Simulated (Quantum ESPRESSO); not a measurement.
# Evanescent States in the Gap of Zinc-Blende ZnS along [001]: Branch Point, Decay Length and Pinned Barriers

Where a metal touches zinc-blende ZnS, its electron waves leak into the semiconductor at energies inside the gap. The energy at which they die out fastest, the branch point, matters to a contact designer: if the leaked states are dense enough to hold the Fermi level there, it fixes the barriers for electrons and holes. Can the branch point, the decay length and these barriers be found from two propagating states just outside the gap? The normal to the contact is the cube axis [001], and the momentum parallel to the contact is zero.

| quantity | symbol | value | unit | origin |
| --- | --- | --- | --- | --- |
| gap between the two band edges, from the levels of the ground-state run; both lie at this parallel wavevector | $E_g$ | 1.937 | eV | computed [1] |
| energy above the conduction edge of a propagating state of the lightest conduction band | $\delta_c$ | 0.1027 | eV | computed [2] |
| its wavevector along the normal, counted from the extremum at the zone centre | $k_c$ | 0.06699 | 1/Å | computed [2] |
| energy below the valence edge of a propagating state of the lightest valence band | $\delta_v$ | 0.1700 | eV | computed [2] |
| its wavevector along the normal, counted from the extremum at the zone centre | $k_v$ | 0.09092 | 1/Å | computed [2] |

[1] Computed: Quantum ESPRESSO 7.5, plane-wave DFT, LDA, GBRV ultrasoft pseudopotentials.

[2] Computed: Quantum ESPRESSO 7.5, complex band structure by pwcond; plane-wave DFT, LDA, GBRV ultrasoft pseudopotentials.

Constants: $\hbar^2/2m_0$ = 3.81 eV Å².

## A student's solution, with one error

I use the two-mass law for the decay constant $\kappa$, with $E$ counted from the valence edge, $x=m_0/m_v$ and $y=m_0/m_c$:

$$\frac{1}{\kappa^2}=\frac{\hbar^2}{2m_0}\left[\frac{x}{E}+\frac{y}{E_g-E}\right].$$

Outside the gap $\kappa^2=-k^2$. The two propagating states then give

$$\frac{y}{\delta_c}-\frac{x}{E_g+\delta_c}=A_c=\frac{1}{3.81\times0.06699^2}=58.49\ \text{eV}^{-1},$$

$$\frac{x}{\delta_v}-\frac{y}{E_g+\delta_v}=A_v=\frac{1}{3.81\times0.09092^2}=31.75\ \text{eV}^{-1}.$$

With $E_g+\delta_c=2.040$ eV and $E_g+\delta_v=2.107$ eV, the determinant of the pair is

$$D=\frac{1}{0.1027\times0.1700}-\frac{1}{2.040\times2.107}=57.04\ \text{eV}^{-2},$$

and the solution is

$$x=\frac{1}{D}\left[\frac{A_v}{\delta_c}+\frac{A_c}{E_g+\delta_v}\right]=\frac{31.75/0.1027+58.49/2.107}{57.04}=5.907,$$

$$y=\frac{1}{D}\left[\frac{A_c}{\delta_v}+\frac{A_v}{E_g+\delta_c}\right]=\frac{58.49/0.1700+31.75/2.040}{57.04}=6.305.$$

The maximum of $\kappa$ lies at

$$E_B=E_g\frac{\sqrt{x}}{\sqrt{x}+\sqrt{y}}=0.953\ \text{eV},$$

and its height is

$$\kappa_{max}=\frac{\sqrt{E_g/(\hbar^2/2m_0)}}{\sqrt{x}+\sqrt{y}}=0.1443\ \text{Å}^{-1}.$$

The charge of the gap states therefore falls to $1/e$ over $\lambda=1/\kappa_{max}=6.93$ Å. Pinning at $E_B$ gives an electron barrier of $1.937-0.953=0.984$ eV and a hole barrier of 0.953 eV.

## Tutor's comments: amplitude and charge

The error is in the decay length. The wave function falls as $e^{-\kappa z}$, but the charge goes as its square, $e^{-2\kappa z}$. Putting the student's 6.93 Å into the density would have shown it: the exponent is $-2$, so the charge has fallen by $e^2$, not by $e$. A check of units can't catch this, since both lengths are in ångströms.

## Why the two bands form one loop

At zero parallel momentum $E(k)$ is even in $k$, and near an isolated edge it is analytic in $k^2$. The band therefore continues into the gap with $k^2\to-\kappa^2$. The valence top of a zinc-blende crystal is degenerate, but along the cube axis the light valence band has a different symmetry from the heavy ones. It shares its symmetry with the conduction band, and these two join across the gap.

The two-mass law is an interpolation for this loop. Near $E=0$ it reduces to $E=x(\hbar^2/2m_0)\kappa^2$, and near $E_g$ to the corresponding form with $y$. Between the edges it neglects the bending caused by further bands of the same symmetry. For $x=y$ it becomes Franz's one-mass law, with the maximum at mid-gap.

At the maximum of $\kappa$ the bracket is smallest:

$$-\frac{x}{E^2}+\frac{y}{(E_g-E)^2}=0,\qquad \frac{E_B}{E_g-E_B}=\sqrt{\frac{x}{y}}.$$

This gives the student's $E_B$. Put back into the law, it gives $1/\kappa_{max}^2=(\hbar^2/2m_0)(\sqrt{x}+\sqrt{y})^2/E_g$.

States below the branch point are mainly of valence character, and those above it mainly of conduction character. Filling the metal's tails up to $E_B$ thus leaves them neutral, which is why a dense set of them draws the Fermi level there.

## The working from the masses onward

The linear equations were solved correctly. The roots are $\sqrt{x}=2.430$ and $\sqrt{y}=2.511$, with sum 4.941, so that

$$E_B=\frac{1.937\times2.430}{4.941}=0.953\ \text{eV},$$

$$\kappa_{max}=\frac{\sqrt{1.937/3.81}}{4.941}=\frac{0.7130}{4.941}=0.1443\ \text{Å}^{-1},$$

$$\lambda=\frac{1}{2\kappa_{max}}=\frac{1}{2\times0.1443}=3.47\ \text{Å}.$$

The charge thus falls by a factor $e$ within less than one cube edge, which is 5.368 Å in the cell used. The barriers don't contain $\lambda$ and stand as the student gave them. They differ by only 0.031 eV because the two masses are close, so Franz's law would have served nearly as well.

The edges and the propagating states come from separate runs, so a shift between their energy scales would enter the masses. Such a shift raises one of $\delta_c$ and $\delta_v$ and lowers the other, so $x$ and $y$ change in opposite senses. The two changes add up in $E_B$, which moves by about one per cent for a few meV, and partly cancel in $\kappa_{max}$, which moves by less. The full calculation shows the evanescent branch closing within 1 meV of the valence edge, so the effect is small here.

## Against the computed branch

The complex band structure, computed at the same LDA level, gives the evanescent branch directly.

The computed evanescent branch about its maximum (computed: Quantum ESPRESSO 7.5, complex band structure by pwcond; plane-wave DFT, LDA, GBRV ultrasoft pseudopotentials):

| E above the valence edge (eV) | κ (1/Å) |
| --- | --- |
| 0.68000 | 0.13800 |
| 0.85000 | 0.14300 |
| 1.0200 | 0.14300 |

The reference is the vertex of a parabola through these points. The upper two values of $\kappa$ are equal, so the vertex lies midway between their energies. It stands above them by one eighth of their lead over the first value, or about 0.0006 Å⁻¹.

| quantity | estimate | reference | unit | estimate less reference |
| --- | --- | --- | --- | --- |
| branch point above the valence edge; reference: vertex of the parabola through the three tabulated points | 0.953 | 0.935 (a) | eV | +0.018 |
| largest decay constant; reference: height of that vertex | 0.1443 | 0.1436 (a) | 1/Å | +7.0×10⁻⁴ (+0.5 %) |

(a) Full calculation, as in [2].

Both results agree with the computed branch. The tabulated $\kappa$ are evidently rounded to 0.001 Å⁻¹, so each may be off by half of that, which is most of the difference in height but not all. The full calculation shows that the law does run slightly too high on the conduction side of the maximum. The same rounding can move the vertex by a few hundredths of an eV, which covers the difference in position. ZnS does belong to a selection of crystals whose real and evanescent branches join smoothly at the edge, and this favours agreement.

## What the barriers are worth

Two propagating states and the gap are thus enough to find the branch point and the decay length of the LDA crystal, and with them the barriers of the pinned limit. But the LDA gap enters both sides of the comparison. For semiconductors of this kind LDA gaps are commonly too small by roughly a third to a half, so the true gap may be one and a half to two times as wide. At fixed masses both barriers grow in proportion to the gap, while $\lambda$ shrinks as $E_g^{-1/2}$, by some 20 to 30 per cent. A wider gap also weakens the mixing that makes the two bands light, which shortens $\lambda$ further.

Pinning itself is the larger assumption. It is the limit of dense, far-reaching gap states, which small-gap crystals approach. ZnS has a wide gap and partly ionic bonds, and its tails are short, so the barrier at a real contact should still follow the choice of metal. The neutrality level of a whole interface also averages over all parallel momenta, whereas the branch point found here is the contribution of the slowest-decaying states. The two barriers are therefore the pinned limit within LDA, not a forecast for a given metal.

## A neighbouring quantity: tunnelling through a thin film

The same law gives the fall of the tunnel current with the thickness of a zinc-blende ZnS film grown along [001]. With the Fermi level at the branch point, each added thickness $\lambda$ lowers the transmission at zero parallel momentum by a factor $e$. Measuring this fall for metals whose Fermi levels lie at different heights in the gap would test the shape of the whole loop, and with it the true gap.

Wall times in the study that this comes from, which may hold more runs than are used here (LDA, ZnS, 4 atoms), all on 2 MPI ranks of Intel Xeon 6975P-C (Granite Rapids), shared host:

| program | run | k-mesh | cutoff | wall time |
| --- | --- | --- | --- | --- |
| Quantum ESPRESSO's pw.x | SCF | 6×6×6 | 40 Ry | 25 s |
| Quantum ESPRESSO's pwcond.x | complex bands | – | – | 4.5 min |

Each time is that of one step. Some steps read the files of earlier runs, which need not all be listed here.
